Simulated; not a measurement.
## Tc of Al (Fm-3m) from its phonons

Aim: the phonon-mediated transition temperature of Al (Fm-3m) at ambient pressure, over a range of μ*. The cell shown first is a relaxed one, from steps not shown here.

Calculated with an electronic-structure code; DFT PBE, scalar-relativistic, plane waves, PseudoDojo norm-conserving pseudopotentials, in the first sound run; inputs show where later runs differ.

**1. The cell after earlier relaxation steps**

It takes space group Fm-3m (No. 225, cubic). The conventional cell has a = 4.040 Å, b = 4.040 Å, c = 4.040 Å, α = 90.00°, β = 90.00°, γ = 90.00°. Al has 12 Al at 2.86 Å nearest.

Coordinates:

```cif
data_structure
_symmetry_space_group_name_H-M 'Fm-3m'
_symmetry_Int_Tables_number 225
_cell_length_a 4.0402
_cell_length_b 4.0402
_cell_length_c 4.0402
_cell_angle_alpha 90.000
_cell_angle_beta 90.000
_cell_angle_gamma 90.000
_cell_volume 65.95
loop_
_atom_site_label
_atom_site_type_symbol
_atom_site_symmetry_multiplicity
_atom_site_Wyckoff_symbol
_atom_site_fract_x
_atom_site_fract_y
_atom_site_fract_z
_atom_site_occupancy
Al1 Al 4 a 0.00000 0.00000 0.00000 1
```

**2. Coupling and resistivity: PseudoDojo files**

The run that gives the couplings also evaluates McMillan's and Allen and Dynes's formulas and, where asked, the Eliashberg equations, over a range of μ*.

Contents of input.yaml:

```yaml
crystal:
  lattice:
    - [0.0, 2.0200827828, 2.0200827828]
    - [2.0200827828, 0.0, 2.0200827828]
    - [2.0200827828, 2.0200827828, 0.0]
  atoms:
    - { symbol: Al, position: [0.0, 0.0, 0.0] }
kpoints:
  mp_grid: { grid: [9, 9, 9] }
hamiltonian:
  xc: pbe
  pseudopotentials: { kind: nc, accuracy: standard }
scf:
  occupations: { method: methfessel_paxton, width: 0.2 }
output:
  eigenvalues: true
phonons:
  method: dfpt
  qmesh: [3, 3, 3]
  temperatures: { t_max: 1000, t_step: 50 }
  qpath:
    path:
      - [[0.0, 0.0, 0.0], [0.5, 0.0, 0.5], [0.625, 0.25, 0.625]]
      - [[0.375, 0.375, 0.75], [0.0, 0.0, 0.0], [0.5, 0.5, 0.5], [0.5, 0.25, 0.75], [0.5, 0.0, 0.5]]
    npoints: 10
  electrical_resistivity:
    mesh: [16, 16, 16]
    temperatures: [20.0, 50.0, 80.0, 100.0, 150.0, 200.0, 273.0, 300.0, 400.0, 500.0, 600.0, 800.0]
  superconductivity: { mesh: [16, 16, 16], eliashberg_equations: false }
```

The run is started by

```bash
$ dft run input.yaml --threads 4 --pin off --max-ram 10240MiB --backend cpu --events-out ev --progress --plain --runs-dir out
```

Numbers of over 12 decimals in the logs are rounded to 6 here.

Log:

```text
Engine: dft, aarch64-unknown-linux-gnu
Pseudopotentials: kind: nc
Pseudopotential: Al, nc, valence charge 3, recommended cutoff 544.227725 eV (normal), Al.nc.paw (PseudoDojo's, or run here from an input of PseudoDojo's; its table is named by hamiltonian.pseudopotentials.accuracy)
Functional definition: PBE
  parameter kappa = 0.804
  parameter beta = 0.066725
  exchange = pbe_x(kappa = kappa, mu = beta*pi^2/3)
  correlation = pbe_c(beta = beta)
Crystal: 1 atoms, lattice volume = 16.487 Å³
Basis set: ecut = 544.227725 eV, 531 PW (Γ), exchange–correlation on 48×48×48 points (8 copies of the dense FFT grid, shifted against one another)
Bands: 6, of which v1, the nominal top of the filled ones, is band 2 counted from 1 (1 counted from 0)
Symmetry: 48 space group operations
k-points: 35 of 729
Non-local potential: Al, projectors of the file, l = 0: 2, l = 1: 2, l = 2: 2
Initial density: superposition of atomic densities (chi_scale 0.1, normalization cell)
Initial wavefunctions: pseudopotential atomic-orbital guess
Functional: x = pbe(κ = 0.804, μ = 0.219515), c = pbe(β = 0.066725)
SCF iter   1: F=—  HF=-63.055932 eV  |F-HF|=—  |Δ(HF+E_count)|=         —  Δρ=2.20e-2  dr2=7.82e-2  ethr=3.10e-3  ⟨swp⟩=4.6  Hψ=1816  notcnv=0
preconditioner: auto → none  [insulator: Δε(μ)=0.143 eV  Ē_g=13.259 eV  σ=0.200 eV  W_gap=0.54  n_scr=0 (ndim 8)  ℏωp=15.8 eV  f_vac=0.000  D(μ)=0.66/eV (n_scr^D=0)  ε∞_Penn≈2.4]
SCF iter   2: F=—  HF=-63.039996 eV  |F-HF|=—  |Δ(HF+E_count)|=   1.59e-2  S|Δr|=    0.00e0  Δρ=1.05e-2  dr2=1.76e-2  ethr=2.61e-3  ⟨swp⟩=1.0  Hψ=490  notcnv=0
SCF iter   3: F=—  HF=-63.035325 eV  |F-HF|=—  |Δ(HF+E_count)|=   4.67e-3  S|Δr|=    0.00e0  Δρ=1.86e-4  dr2=5.78e-6  ethr=5.87e-4  ⟨swp⟩=1.0  Hψ=194  notcnv=0
SCF iter   4: F=—  HF=-63.035344 eV  |F-HF|=—  |Δ(HF+E_count)|=   1.90e-5  S|Δr|=    0.00e0  Δρ=2.18e-5  dr2=2.56e-8  ethr=1.93e-7  ⟨swp⟩=2.3  Hψ=264  notcnv=0
SCF iter   5: F=—  HF=-63.035343 eV  |F-HF|=—  |Δ(HF+E_count)|=   4.25e-7  S|Δr|=    0.00e0  Δρ=3.70e-6  dr2=8.52e-10  ethr=8.52e-10  ⟨swp⟩=2.0  Hψ=248  notcnv=0
SCF iter   6: F=—  HF=-63.035343 eV  |F-HF|=—  |Δ(HF+E_count)|=   1.01e-9  S|Δr|=    0.00e0  Δρ=5.54e-7  dr2=1.58e-11  ethr=2.84e-11  ⟨swp⟩=1.2  Hψ=200  notcnv=0
SCF iter   7: F=-63.035343 eV  HF=-63.035343 eV  |F-HF|=1.63e-13  |Δ(HF+E_count)|=  2.52e-11  S|Δr|=    0.00e0  Δρ=5.19e-8  dr2=1.45e-13  ethr=1.00e-12  ⟨swp⟩=7.4  Hψ=956  notcnv=0
SCF 1 converged in 7 iterations: F = -63.035343 eV  dr2 = 1.45e-13
NSCF: frozen V_eff on 35 k-points
NSCF: frozen V_eff on 75 k-points
DFPT response loops at q = (0, 0, 0) (fractional): preconditioner auto → Kerker (q_TF=auto, 2.054 Å⁻¹) (partly filled bands, converged f_vac=0.000); β = 1.00, the filter's whole step (`scf.mixing.beta` (0.50) is not read by the response loops under this deck's `scf.mixing.preconditioner`; to damp them name `kerker` or `kerker_dos`, under which they read `scf.mixing.beta`, and type it under 1.00, their step now; both keys bind the ground state too); Broyden in place of MSR1
NSCF: frozen V_eff on 810 k-points
DFPT response loops at q = (0, 0, 0.333333) (fractional): mixed as the last ones told, above
NSCF: frozen V_eff on 450 k-points
DFPT response loops at q = (0, 0.333333, 0.333333) (fractional): mixed as the last ones told, above
NSCF: frozen V_eff on 810 k-points
DFPT response loops at q = (0, 0.333333, -0.333333) (fractional): mixed as the last ones told, above
SCF iter   1: F=—  HF=-63.055932 eV  |F-HF|=—  |Δ(HF+E_count)|=         —  Δρ=2.20e-2  dr2=7.82e-2  ethr=3.10e-3  ⟨swp⟩=4.6  Hψ=1816  notcnv=0
SCF iter   2: F=—  HF=-63.039996 eV  |F-HF|=—  |Δ(HF+E_count)|=   1.59e-2  S|Δr|=    0.00e0  Δρ=1.05e-2  dr2=1.76e-2  ethr=2.61e-3  ⟨swp⟩=1.0  Hψ=490  notcnv=0
SCF iter   3: F=—  HF=-63.035325 eV  |F-HF|=—  |Δ(HF+E_count)|=   4.67e-3  S|Δr|=    0.00e0  Δρ=1.86e-4  dr2=5.78e-6  ethr=5.87e-4  ⟨swp⟩=1.0  Hψ=194  notcnv=0
SCF iter   4: F=—  HF=-63.035344 eV  |F-HF|=—  |Δ(HF+E_count)|=   1.90e-5  S|Δr|=    0.00e0  Δρ=2.18e-5  dr2=2.56e-8  ethr=1.93e-7  ⟨swp⟩=2.3  Hψ=264  notcnv=0
SCF iter   5: F=—  HF=-63.035343 eV  |F-HF|=—  |Δ(HF+E_count)|=   4.25e-7  S|Δr|=    0.00e0  Δρ=3.70e-6  dr2=8.52e-10  ethr=8.52e-10  ⟨swp⟩=2.0  Hψ=248  notcnv=0
SCF iter   6: F=—  HF=-63.035343 eV  |F-HF|=—  |Δ(HF+E_count)|=   1.01e-9  S|Δr|=    0.00e0  Δρ=5.54e-7  dr2=1.58e-11  ethr=2.84e-11  ⟨swp⟩=1.2  Hψ=200  notcnv=0
SCF iter   7: F=-63.035343 eV  HF=-63.035343 eV  |F-HF|=1.63e-13  |Δ(HF+E_count)|=  2.52e-11  S|Δr|=    0.00e0  Δρ=5.21e-8  dr2=1.42e-13  ethr=1.00e-12  ⟨swp⟩=2.0  Hψ=350  notcnv=0
SCF 2 converged in 7 iterations: F = -63.035343 eV  dr2 = 1.42e-13
NSCF: frozen V_eff on 35 k-points
NSCF: frozen V_eff on 72 k-points
[...]
SCF converged after 7 iterations
Stability not checked: this state was not tested for a lower state beside it, because cold or Methfessel-Paxton smearing, or corrected tetrahedra, fill the levels in a way that the test cannot read (fill_not_monotonic; see scf.lower_state_search)
Free energy (F): -63.035343 eV
Harris-Foulkes:  -63.035343 eV  (|F-HF|=1.63e-13)
Internal energy: -63.034209 eV  (E = F + TS)
E sigma→0 (E₀):  -63.035060 eV
Entropy (-TS):   -0.001135 eV (-1.135 meV/atom)
Fermi energy:    7.899314 eV
--- Per-component energies (eV) ---
  E_band       = 10.559240
  E_kinetic    = 23.299883
  E_local      = 6.331951  (includes V_loc(G=0)·N_el)
  E_nonlocal   = 10.252910
  E_hartree    = 0.102237
  E_xc         = -29.486641
  E_vxc        = -29.529977  (∫ρ·V_xc dr)
  E_ewald      = -73.534548
  E_smearing   = -0.001135  (= −TS)
  E_closure    = 0.000000  (closes the sum)
  Σ components = -63.035343   (vs F -63.035343, Δ=0.00e0)
--- Band table (eV; the first three rows and the last of 35) ---
  k-point 0: bands = ["-3.2050", "20.5553", "20.5553", "20.5553", "22.0363", "22.0363"]
  k-point 1: bands = ["-2.8696", "16.8183", "19.7316", "19.7316", "22.6858", "23.3531"]
  k-point 2: bands = ["-1.8678", "12.4208", "18.9596", "18.9596", "22.3573", "23.1873"]
  k-point 34: bands = ["5.4225", "7.6808", "8.9387", "9.7940", "22.5169", "23.5502"]
--- Phonons (Γ-DFPT): 1 representative perturbation + reference (Σ response iterations 3) ---
  ASR residual: 3.498e-5 → 0.000e0 eV/Å²; symmetrization residual: 2.033e-20 eV/Å²
  ASR residual per site (eV/Å²): 3.50e-5
  Γ frequencies (cm⁻¹): 0.00 0.00 0.00
--- Phonons (arbitrary-q DFPT): 4 irreducible q on the 3×3×3 mesh ---
  q = [0.0000, 0.0000, 0.0000] (star 1, of the zone-centre solve; hermiticity 6.34e-27, symmetrization 5.81e-16): 0.00 0.00 0.00
[...]
200.00      1.4027e0              no      1.4027e0      1.4027e0      1.4027e0        1.4475e0          1.6472e0
    273.00      2.1037e0              no      2.1037e0      2.1037e0      2.1037e0        2.1440e0          2.5148e0
    300.00      2.3559e0              no      2.3559e0      2.3559e0      2.3559e0        2.3963e0          2.8255e0
    400.00      3.2704e0              no      3.2704e0      3.2704e0      3.2704e0        3.3158e0          3.9479e0
    500.00      4.1688e0              no      4.1688e0      4.1688e0      4.1688e0        4.2230e0          5.0456e0
    600.00      5.0604e0              no      5.0604e0      5.0604e0      5.0604e0        5.1247e0          6.1320e0
    800.00      6.8334e0              no      6.8334e0      6.8334e0      6.8334e0        6.9197e0          8.2879e0
  mean free path at 20 K (of a tensor a third of its trace): 388872 nm by what each carries, 145314 by the Fermi surface alone
  mean free path at 50 K (of a tensor a third of its trace): 1805 nm by what each carries, 1198 by the Fermi surface alone
  Hall coefficient in a weak field at 50 K (a third of the trace): -3.396e-11 m³/C (as a tensor it moves by 26.2 % between the two finest meshes); by each state's relaxation time: -4.211e-11 m³/C; by a constant relaxation time: -1.802e-11 m³/C
  mean free path at 80 K (of a tensor a third of its trace): 291 nm by what each carries, 233 by the Fermi surface alone
  Hall coefficient in a weak field at 80 K (a third of the trace): -2.779e-11 m³/C (as a tensor it moves by 26.0 % between the two finest meshes); by each state's relaxation time: -3.430e-11 m³/C; by a constant relaxation time: -1.791e-11 m³/C
  mean free path at 100 K (of a tensor a third of its trace): 152 nm by what each carries, 130 by the Fermi surface alone
  Hall coefficient in a weak field at 100 K (a third of the trace): -2.798e-11 m³/C (as a tensor it moves by 24.1 % between the two finest meshes); by each state's relaxation time: -3.478e-11 m³/C; by a constant relaxation time: -1.785e-11 m³/C
  mean free path at 150 K (of a tensor a third of its trace): 63.4 nm by what each carries, 58.1 by the Fermi surface alone
  Hall coefficient in a weak field at 150 K (a third of the trace): -2.932e-11 m³/C (as a tensor it moves by 21.9 % between the two finest meshes); by each state's relaxation time: -3.623e-11 m³/C; by a constant relaxation time: -1.775e-11 m³/C
  mean free path at 200 K (of a tensor a third of its trace): 39.9 nm by what each carries, 37.4 by the Fermi surface alone
  Hall coefficient in a weak field at 200 K (a third of the trace): -3.010e-11 m³/C (as a tensor it moves by 21.5 % between the two finest meshes); by each state's relaxation time: -3.678e-11 m³/C; by a constant relaxation time: -1.768e-11 m³/C
  mean free path at 273 K (of a tensor a third of its trace): 26.3 nm by what each carries, 24.9 by the Fermi surface alone
  Hall coefficient in a weak field at 273 K (a third of the trace): -3.052e-11 m³/C (as a tensor it moves by 21.5 % between the two finest meshes); by each state's relaxation time: -3.705e-11 m³/C; by a constant relaxation time: -1.758e-11 m³/C
  mean free path at 300 K (of a tensor a third of its trace): 23.4 nm by what each carries, 22.2 by the Fermi surface alone
  Hall coefficient in a weak field at 300 K (a third of the trace): -3.059e-11 m³/C (as a tensor it moves by 21.6 % between the two finest meshes); by each state's relaxation time: -3.708e-11 m³/C; by a constant relaxation time: -1.753e-11 m³/C
  mean free path at 400 K (of a tensor a third of its trace): 16.8 nm by what each carries, 16.0 by the Fermi surface alone
  Hall coefficient in a weak field at 400 K (a third of the trace): -3.061e-11 m³/C (as a tensor it moves by 22.0 % between the two finest meshes); by each state's relaxation time: -3.705e-11 m³/C; by a constant relaxation time: -1.735e-11 m³/C
  mean free path at 500 K (of a tensor a third of its trace): 13.2 nm by what each carries, 12.6 by the Fermi surface alone
  Hall coefficient in a weak field at 500 K (a third of the trace): -3.048e-11 m³/C (as a tensor it moves by 22.2 % between the two finest meshes); by each state's relaxation time: -3.687e-11 m³/C; by a constant relaxation time: -1.714e-11 m³/C
  mean free path at 600 K (of a tensor a third of its trace): 10.8 nm by what each carries, 10.4 by the Fermi surface alone
  Hall coefficient in a weak field at 600 K (a third of the trace): -3.026e-11 m³/C (as a tensor it moves by 22.2 % between the two finest meshes); by each state's relaxation time: -3.661e-11 m³/C; by a constant relaxation time: -1.692e-11 m³/C
  mean free path at 800 K (of a tensor a third of its trace): 8.00 nm by what each carries, 7.67 by the Fermi surface alone
  Hall coefficient in a weak field at 800 K (a third of the trace): -2.976e-11 m³/C (as a tensor it moves by 22.0 % between the two finest meshes); by each state's relaxation time: -3.602e-11 m³/C; by a constant relaxation time: -1.649e-11 m³/C
  the resistivity times a path that all electrons share, by the Fermi surface of the deck's mesh alone (a third of the trace): 5.242e-16 Ω·m²
  not converged in the mesh (λ_tr; the resistivity at 20 K by 28.50 %; the resistivity at 150 K by 2.46 %; the resistivity at 200 K by 2.68 %; the resistivity at 273 K by 2.68 %; the resistivity at 300 K by 2.65 %; the resistivity at 400 K by 2.48 %; the resistivity at 500 K by 2.41 %; the resistivity at 600 K by 2.48 %; the resistivity at 800 K by 2.97 %): between neighbouring meshes, the two finest first, λ moves b [...]
  vibrations of 27 cells: unjudged by the run; compare a larger repeat
  the changes of the potential over all sites missed a rigid shift's by 0.00 % (the site terms' by 0.00 %)
  at the force constants' own smearing the fine mesh and the k-points of their solves give squared frequencies that differ by 14.4 % of the larger at the most, at (0, 0, 0.3333)
--- Superconductivity: potentials and phonons of a 3×3×3 supercell ---
  pairing by harmonic phonons, in the closed forms alone; spin fluctuations are left out, and so is spin–orbit coupling
           mesh         λ    ħω_log (meV)  μ* declared at (meV)
       16×16×16    0.4040          24.530               27.842
          8×8×8    0.4040          25.197               28.098
          4×4×4    0.4551          27.445               29.328
  λ by the species' shares of the modes' patterns: Al 0.4040
  transition temperature on the deck's mesh (K), isotropic and anisotropic, restricted to the Fermi surface (FSR) and over the full bandwidth (FBW), and the last with the density of states resolved in a narrower window:
        μ*   McMillan   Allen–Dynes      iso. FSR      iso. FBW    aniso. FSR    aniso. FBW  narrow window
      0.08      1.946         1.979             -             -             -             -              -
      0.10      1.265         1.284             -             -             -             -              -
      0.12      0.755         0.766             -             -             -             -              -
      0.13      0.561         0.569             -             -             -             -              -
      0.14      0.403         0.408             -             -             -             -              -
      0.16      0.184         0.187             -             -             -             -              -
      0.20      0.018         0.018             -             -             -             -              -
  not judged without the Eliashberg equations: between neighbouring meshes, the two finest first, λ moves by 0.02 % and 12.67 %
  vibrations of 27 cells: unjudged by the run; compare a larger repeat
  the changes of the potential over all sites missed a rigid shift's by 0.00 % (the site terms' by 0.00 %)
  at the force constants' own smearing the fine mesh and the k-points of their solves give squared frequencies that differ by 14.4 % of the larger at the most, at (0, 0, 0.3333)
```

It took 41 s on 4 threads of Arm Neoverse V1, shared host; peak memory 1.7 GiB; 2.5 min of CPU time.

This step gave:

```
volume per atom                                                                : 16.49 Å³
metallic on mesh                                                               : yes
gap on the k-mesh                                                              : 0 eV
zero point energy                                                              : 0.03789 eV/cell
share of imaginary modes in the plain interpolation between solved wavevectors : 0
highest frequency, solved or plainly interpolated                              : 319.6 cm⁻¹
Debye temperature (second moment)                                              : 396 K
resistivity at 300 K                                                           : 2.356 μΩ cm
coupling constant λ                                                            : 0.404
density of states at the Fermi level                                           : 0.1901 states/eV a spin and cell
log mean phonon energy ħω_log                                                  : 24.53 meV
transport coupling constant λ_tr                                               : 0.3296, 0.3296, 0.3296 (xx, yy, zz)
Drude plasma energy                                                            : 12.36, 12.36, 12.36 eV (xx, yy, zz)
resistivity times mean free path                                               : 5.242, 5.242, 5.242 × 10⁻¹⁶ Ω m² (xx, yy, zz)
second-moment phonon energy ħω₂                                                : 27.84 meV
coupling λ by branch                                                           : 0.091, 0.118, 0.195 (branches by rank of frequency)
```

Transition temperatures:

| μ* | McMillan Tc (K) | Allen–Dynes Tc (K) |
| --- | --- | --- |
| 0.08 | 1.95 | 1.98 |
| 0.1 | 1.26 | 1.28 |
| 0.12 | 0.755 | 0.766 |
| 0.13 | 0.561 | 0.569 |
| 0.14 | 0.403 | 0.408 |
| 0.16 | 0.184 | 0.187 |
| 0.2 | 0.018 | 0.0182 |

(Part 1 of 2 ends here.)

[Logs are printed without paths, hosts, clocks, repeated set-up lines and the standing remarks that a program may print on its own settings, such as how far it seeks lower states.]

[Hosts, paths, dates, database ids (printed as entryN), source tags and the programs' standing remarks are cut or masked in the printed files.]
